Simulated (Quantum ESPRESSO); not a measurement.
## GaBAs2 (invented, CuAu-ordered zincblende type): band edges, effective masses and transport

Aim: where do the bands of GaBAs2 (invented, CuAu-ordered zincblende type) have their extrema, how heavy are electrons and holes, and what Seebeck coefficient follows?

Method: DFT PBE, scalar-relativistic, plane waves, SSSP efficiency pseudopotentials, in Quantum ESPRESSO 7.5.

## (1) Set-up

The structure is tetragonal, space group P-4m2 (No. 115). Conventional cell: a = 3.674 Å, b = 3.674 Å, c = 5.196 Å, α = 90.00°, β = 90.00°, γ = 90.00°. B has 4 As at 2.25 Å nearest. Nearest to Ga lie 4 As at 2.25 Å. Nearest to As lie 2 B at 2.25 Å and 2 Ga at 2.25 Å. Farther neighbours are not listed.

## (2) A first look on a coarse mesh

A coarse mesh with broad smearing shows cheaply whether there is a gap and how far the cell is from rest. The later settings follow from it.

Contents of probe.in:

```
&CONTROL
  calculation = 'scf'
  prefix      = 'x'
  outdir      = './tmp'
  pseudo_dir  = './pseudo'
  tprnfor     = .true.
  tstress     = .true.
  verbosity   = 'high'
/
&SYSTEM
  ibrav       = 0
  nat         = 4
  ntyp        = 3
  ecutwfc     = 60.0
  ecutrho     = 480.0
  occupations = 'smearing'
  smearing    = 'gaussian'
  degauss     = 0.01
/
&ELECTRONS
  conv_thr         = 1.0d-07
  mixing_beta      = 0.7
  electron_maxstep = 100
/
ATOMIC_SPECIES
 B      10.8100  B.upf
 Ga     69.7230  Ga.upf
 As     74.9216  As.upf
CELL_PARAMETERS angstrom
     3.674230000    0.000000000    0.000000000
     0.000000000    3.674230000    0.000000000
     0.000000000    0.000000000    5.196150000
ATOMIC_POSITIONS crystal
 B      0.000000000   0.000000000   0.000000000
 Ga     0.500000000   0.500000000   0.500000000
 As     0.000000000   0.500000000   0.250000000
 As     0.500000000   0.000000000   0.750000000
K_POINTS automatic
 6 6 4 0 0 0
```

Run with:

```sh
> OMP_NUM_THREADS=1 mpirun -n 4 pw.x -nk 4 -in probe.in > probe.out
```

Output:

```text
Program PWSCF v.7.5

     This program is part of the open-source Quantum ESPRESSO suite
     for quantum simulation of materials; please cite
         "P. Giannozzi et al., J. Phys.:Condens. Matter 21 395502 (2009);
         "P. Giannozzi et al., J. Phys.:Condens. Matter 29 465901 (2017);
         "P. Giannozzi et al., J. Chem. Phys. 152 154105 (2020);
     in publications or presentations arising from this work. More details at

     file Ga.upf: wavefunction(s)  4S renormalized
     Message from routine setup:
     using ibrav=0 with symmetry is DISCOURAGED, use correct ibrav instead

     G-vector sticks info
     --------------------
     sticks:   dense  smooth     PW     G-vecs:    dense   smooth      PW
     Sum        1861     933    277                84153    29757    4871

     Using Slab Decomposition

     bravais-lattice index     =            0
     lattice parameter (alat)  =       6.9433  a.u.
     unit-cell volume          =     473.3811 (a.u.)^3
     number of atoms/cell      =            4
     number of atomic types    =            3
     number of electrons       =        26.00
     number of Kohn-Sham states=           17
     kinetic-energy cutoff     =      60.0000  Ry
     charge density cutoff     =     480.0000  Ry
     scf convergence threshold =      1.0E-07
     mixing beta               =       0.7000
     number of iterations used =            8  plain     mixing
     Exchange-correlation= PBE
                           (   1   4   3   4   0   0   0)

     celldm(1)=   6.943288  celldm(2)=   0.000000  celldm(3)=   0.000000
     celldm(4)=   0.000000  celldm(5)=   0.000000  celldm(6)=   0.000000

     crystal axes: (cart. coord. in units of alat)
               a(1) = (   1.000000   0.000000   0.000000 )
               a(2) = (   0.000000   1.000000   0.000000 )
               a(3) = (   0.000000   0.000000   1.414215 )

     reciprocal axes: (cart. coord. in units 2 pi/alat)
               b(1) = (  1.000000  0.000000  0.000000 )
               b(2) = (  0.000000  1.000000  0.000000 )
               b(3) = (  0.000000  0.000000  0.707106 )

     PseudoPot. # 1 for B  read from file:
     ./pseudo/B.upf
     Pseudo is Ultrasoft + core correction, Zval =  3.0
     Using radial grid of  781 points,  4 beta functions with:
                l(1) =   0
                l(2) =   0
                l(3) =   1
                l(4) =   1
     Q(r) pseudized with  8 coefficients,  rinner =    1.100   1.100   1.100

     PseudoPot. # 2 for Ga read from file:
     ./pseudo/Ga.upf
     Pseudo is Projector augmented-wave + core cor, Zval = 13.0
     Shape of augmentation charge: PSQ
     Using radial grid of 1205 points,  6 beta functions with:
                l(1) =   0
                l(2) =   0
                l(3) =   1
                l(4) =   1
                l(5) =   2
                l(6) =   2
     Q(r) pseudized with 0 coefficients

     PseudoPot. # 3 for As read from file:
     ./pseudo/As.upf
     Pseudo is Ultrasoft + core correction, Zval =  5.0
     Using radial grid of 1209 points,  4 beta functions with:
                l(1) =   0
                l(2) =   0
                l(3) =   1
                l(4) =   1
     Q(r) pseudized with 0 coefficients

     atomic species   valence    mass     pseudopotential
     B                 3.00    10.81000     B ( 1.00)
     Ga               13.00    69.72300     Ga( 1.00)
     As                5.00    74.92160     As( 1.00)

      8 Sym. Ops. (no inversion) found

                                    s                        frac. trans.

      isym =  1     identity

 cryst.   s( 1) = (     1          0          0      )
                  (     0          1          0      )
                  (     0          0          1      )

 cart.    s( 1) = (  1.0000000  0.0000000  0.0000000 )
                  (  0.0000000  1.0000000  0.0000000 )
                  (  0.0000000  0.0000000  1.0000000 )

      isym =  2     180 deg rotation - cart. axis [0,0,1]

 cryst.   s( 2) = (    -1          0          0      )
                  (     0         -1          0      )
                  (     0          0          1      )

 cart.    s( 2) = ( -1.0000000  0.0000000  0.0000000 )
                  (  0.0000000 -1.0000000  0.0000000 )
                  (  0.0000000  0.0000000  1.0000000 )

      isym =  3     180 deg rotation - cart. axis [1,1,0]

 cryst.   s( 3) = (     0          1          0      )
                  (     1          0          0      )
                  (     0          0         -1      )

 cart.    s( 3) = (  0.0000000  1.0000000  0.0000000 )
                  (  1.0000000  0.0000000  0.0000000 )
                  (  0.0000000  0.0000000 -1.0000000 )

      isym =  4     180 deg rotation - cart. axis [1,-1,0]

 cryst.   s( 4) = (     0         -1          0      )
                  (    -1          0          0      )
                  (     0          0         -1      )

 cart.    s( 4) = (  0.0000000 -1.0000000  0.0000000 )
                  ( -1.0000000  0.0000000  0.0000000 )
                  (  0.0000000  0.0000000 -1.0000000 )

      isym =  5     inv. 180 deg rotation - cart. axis [0,1,0]

 cryst.   s( 5) = (     1          0          0      )
[...]
cart.    s( 5) = (  1.0000000  0.0000000  0.0000000 )
[...]
isym =  6     inv. 180 deg rotation - cart. axis [1,0,0]

 cryst.   s( 6) = (    -1          0          0      )
[...]
cart.    s( 6) = ( -1.0000000  0.0000000  0.0000000 )
[...]
isym =  7     inv.  90 deg rotation - cart. axis [0,0,-1]

 cryst.   s( 7) = (     0          1          0      )
                  (    -1          0          0      )
                  (     0          0         -1      )

 cart.    s( 7) = (  0.0000000 -1.0000000  0.0000000 )
                  (  1.0000000  0.0000000  0.0000000 )
                  (  0.0000000  0.0000000 -1.0000000 )

      isym =  8     inv.  90 deg rotation - cart. axis [0,0,1]

 cryst.   s( 8) = (     0         -1          0      )
                  (     1          0          0      )
                  (     0          0         -1      )

 cart.    s( 8) = (  0.0000000  1.0000000  0.0000000 )
                  ( -1.0000000  0.0000000  0.0000000 )
                  (  0.0000000  0.0000000 -1.0000000 )

   Cartesian axes

     site n.     atom                  positions (alat units)
         1        B      tau(   1) = (   0.0000000   0.0000000   0.0000000  )
         2        Ga     tau(   2) = (   0.5000000   0.5000000   0.7071073  )
[...]
k = 0.1667-0.5000 0.0000 (  3698 PWs)   bands (ev):

[...]
k = 0.1667-0.5000 0.1768 (  3716 PWs)   bands (ev):

[...]
k = 0.1667-0.5000-0.3536 (  3708 PWs)   bands (ev):

[...]
k = 0.3333 0.3333 0.0000 (  3712 PWs)   bands (ev):

[...]
k = 0.3333 0.3333 0.1768 (  3720 PWs)   bands (ev):

[...]
occupation numbers
[...]
k = 0.3333 0.3333-0.3536 (  3692 PWs)   bands (ev):

[...]
occupation numbers
[...]
k = 0.3333-0.5000 0.0000 (  3696 PWs)   bands (ev):

[...]
occupation numbers
[...]
k = 0.3333-0.5000 0.1768 (  3716 PWs)   bands (ev):

[...]
occupation numbers
[...]
k = 0.3333-0.5000-0.3536 (  3700 PWs)   bands (ev):

[...]
12.7597

     occupation numbers
[...]
0.0000

          k =-0.5000-0.5000 0.0000 (  3736 PWs)   bands (ev):

[...]
9.9813

     occupation numbers
[...]
0.0000

          k =-0.5000-0.5000 0.1768 (  3684 PWs)   bands (ev):

    -7.4023  -7.4023  -7.2231  -7.2179  -7.1541  -2.7695  -2.7695   0.1555
     0.4941   3.8593   4.0092   4.0181   4.0181  10.0708  10.5126  10.5126
    11.4154

     occupation numbers
     1.0000   1.0000   1.0000   1.0000   1.0000   1.0000   1.0000   1.0000
     1.0000   1.0000   1.0000   1.0000   1.0000   0.0000   0.0000   0.0000
     0.0000

          k =-0.5000-0.5000-0.3536 (  3712 PWs)   bands (ev):

    -7.4055  -7.4055  -7.2232  -7.2171  -7.1525  -2.7152  -2.7152   0.3217
     0.6384   3.3812   3.4646   3.6251   3.6251  12.4020  12.8352  13.1678
    13.1678

     occupation numbers
     1.0000   1.0000   1.0000   1.0000   1.0000   1.0000   1.0000   1.0000
     1.0000   1.0000   1.0000   1.0000   1.0000   0.0000   0.0000   0.0000
     0.0000

     the Fermi energy is     8.4366 ev

!    total energy              =    -320.64969713 Ry
     estimated scf accuracy    <       0.00000002 Ry
     smearing contrib. (-TS)   =      -0.00000001 Ry
     internal energy E=F+TS    =    -320.64969712 Ry

     The total energy is F=E-TS. E is the sum of the following terms:
     one-electron contribution =    -124.47733915 Ry
     hartree contribution      =      82.64070120 Ry
     xc contribution           =     -59.69492484 Ry
     ewald contribution        =    -107.66087610 Ry
     one-center paw contrib.   =    -111.45725823 Ry
      -> PAW hartree energy AE =       0.00000000 Ry
      -> PAW hartree energy PS =       0.00000000 Ry
      -> PAW xc energy AE      =       0.00000000 Ry
      -> PAW xc energy PS      =       0.00000000 Ry
      -> total E_H with PAW    =      82.64070120 Ry
      -> total E_XC with PAW   =     -59.69492484 Ry

     convergence has been achieved in  12 iterations

     Forces acting on atoms (cartesian axes, Ry/au):

     atom    1 type  1   force =     0.00000000    0.00000000    0.00000000
     atom    2 type  2   force =     0.00000000    0.00000000    0.00000000
     atom    3 type  3   force =     0.00000000    0.00000000   -0.15663588
     atom    4 type  3   force =     0.00000000    0.00000000    0.15663588
     The non-local contrib.  to forces
     atom    1 type  1   force =     0.00000000    0.00000000    0.00000000
     atom    2 type  2   force =     0.00000000    0.00000000    0.00000000
     atom    3 type  3   force =     0.00000000    0.00000000   -0.09791141
     atom    4 type  3   force =     0.00000000    0.00000000    0.09791141
     The ionic contribution  to forces
     atom    1 type  1   force =    -0.00000000    0.00000000   -0.00000000
     atom    2 type  2   force =    -0.00000000   -0.00000000    0.00000000
     atom    3 type  3   force =    -0.00000000   -0.00000000   -4.89252003
     atom    4 type  3   force =    -0.00000000    0.00000000    4.89252003
     The local contribution  to forces
     atom    1 type  1   force =    -0.00000000    0.00000000    0.00000000
     atom    2 type  2   force =     0.00000000    0.00000000    0.00000000
     atom    3 type  3   force =    -0.00000000    0.00000000    4.80821789
     atom    4 type  3   force =     0.00000000    0.00000000   -4.80821789
     The core correction contribution to forces
[...]
The Hubbard contrib.    to forces
     atom    1 type  1   force =     0.00000000    0.00000000    0.00000000
     atom    2 type  2   force =     0.00000000    0.00000000    0.00000000
     atom    3 type  3   force =     0.00000000    0.00000000    0.00000000
     atom    4 type  3   force =     0.00000000    0.00000000    0.00000000
     The SCF correction term to forces
     atom    1 type  1   force =    -0.00000000   -0.00000000    0.00000000
     atom    2 type  2   force =     0.00000000    0.00000000   -0.00000000
     atom    3 type  3   force =    -0.00000000    0.00000000   -0.00001425
     atom    4 type  3   force =     0.00000000    0.00000000    0.00001425

     Total force =     0.221517     Total SCF correction =     0.000020

     Computing stress (Cartesian axis) and pressure

          total   stress  (Ry/bohr**3)                   (kbar)     P=       93.88
   0.00066317   0.00000000   0.00000000           97.56        0.00        0.00
   0.00000000   0.00066317   0.00000000            0.00       97.56        0.00
   0.00000000   0.00000000   0.00058824            0.00        0.00       86.53

     kinetic stress (kbar)   6441.54      0.00      0.00
                                0.00   6441.54      0.00
                                0.00      0.00   6432.49

     local   stress (kbar)  -3995.56     -0.00      0.00
                               -0.00  -3995.56      0.00
                                0.00      0.00   4371.95

     nonloc. stress (kbar)   1096.93     -0.00      0.00
                               -0.00   1096.93      0.00
                                0.00      0.00   1096.75

     hartree stress (kbar)   9862.61      0.00      0.00
                                0.00   9862.61      0.00
                                0.00      0.00   5955.70

     exc-cor stress (kbar)   4876.12      0.00      0.00
                                0.00   4876.12     -0.00
                                0.00     -0.00   4875.76

     corecor stress (kbar)  -8519.79     -0.00      0.00
                               -0.00  -8519.79      0.00
                                0.00      0.00  -8518.65

     ewald   stress (kbar)  -9664.29     -0.00      0.00
                               -0.00  -9664.29     -0.00
                                0.00     -0.00 -14127.46

     hubbard stress (kbar)      0.00      0.00      0.00
                                0.00      0.00      0.00
                                0.00      0.00      0.00

     DFT-D   stress (kbar)      0.00      0.00      0.00
[...]
XDM     stress (kbar)      0.00      0.00      0.00
[...]
dft-nl  stress (kbar)      0.00      0.00      0.00
                                0.00      0.00      0.00
                                0.00      0.00      0.00

     TS-vdW  stress (kbar)      0.00      0.00      0.00
                                0.00      0.00      0.00
                                0.00      0.00      0.00

     MDB     stress (kbar)      0.00      0.00      0.00
                                0.00      0.00      0.00
                                0.00      0.00      0.00

     3D-RISM stress (kbar)      0.00      0.00      0.00
                                0.00      0.00      0.00
                                0.00      0.00      0.00

     Writing all to output data dir ./tmp/x.save/ :
     XML data file, charge density, pseudopotentials, collected wavefunctions

   JOB DONE.
```

The job ended after 23 s (4 MPI ranks of Arm Neoverse V1, shared host; peak memory 0.17 GiB).

A gap read on the k-mesh alone can miss the band edges.

This step gave:

- free energy: -4362.6614 eV
- energy per atom: -1090.6653 eV
- volume per atom: 17.54 Å³
- pressure: 9.388 GPa
- gap on the ground-state mesh: 0.8569 eV

Force by atom:

| atom | x (eV/Å) | y (eV/Å) | z (eV/Å) | size |
| --- | --- | --- | --- | --- |
| B1 | 0.00 | 0.00 | 0.00 | 0.00 |
| Ga2 | 0.00 | 0.00 | 0.00 | 0.00 |
| As3 | 0.00 | 0.00 | -4.03 | 4.03 |
| As4 | 0.00 | 0.00 | 4.03 | 4.03 |

The cell starts compressed (9.4 GPa), and the mesh shows a gap of 0.86 eV.

(Continued in part 2 of 7.)

[Launcher and loader lines and one remark on files are left out of these logs.]

[Logs are printed without paths, hosts, clocks, repeated set-up lines and the standing remarks that a program may print on its own settings, such as how far it seeks lower states.]

[Hosts, paths, dates, database ids (printed as entryN), source tags and the programs' standing remarks are cut or masked in the printed files.]
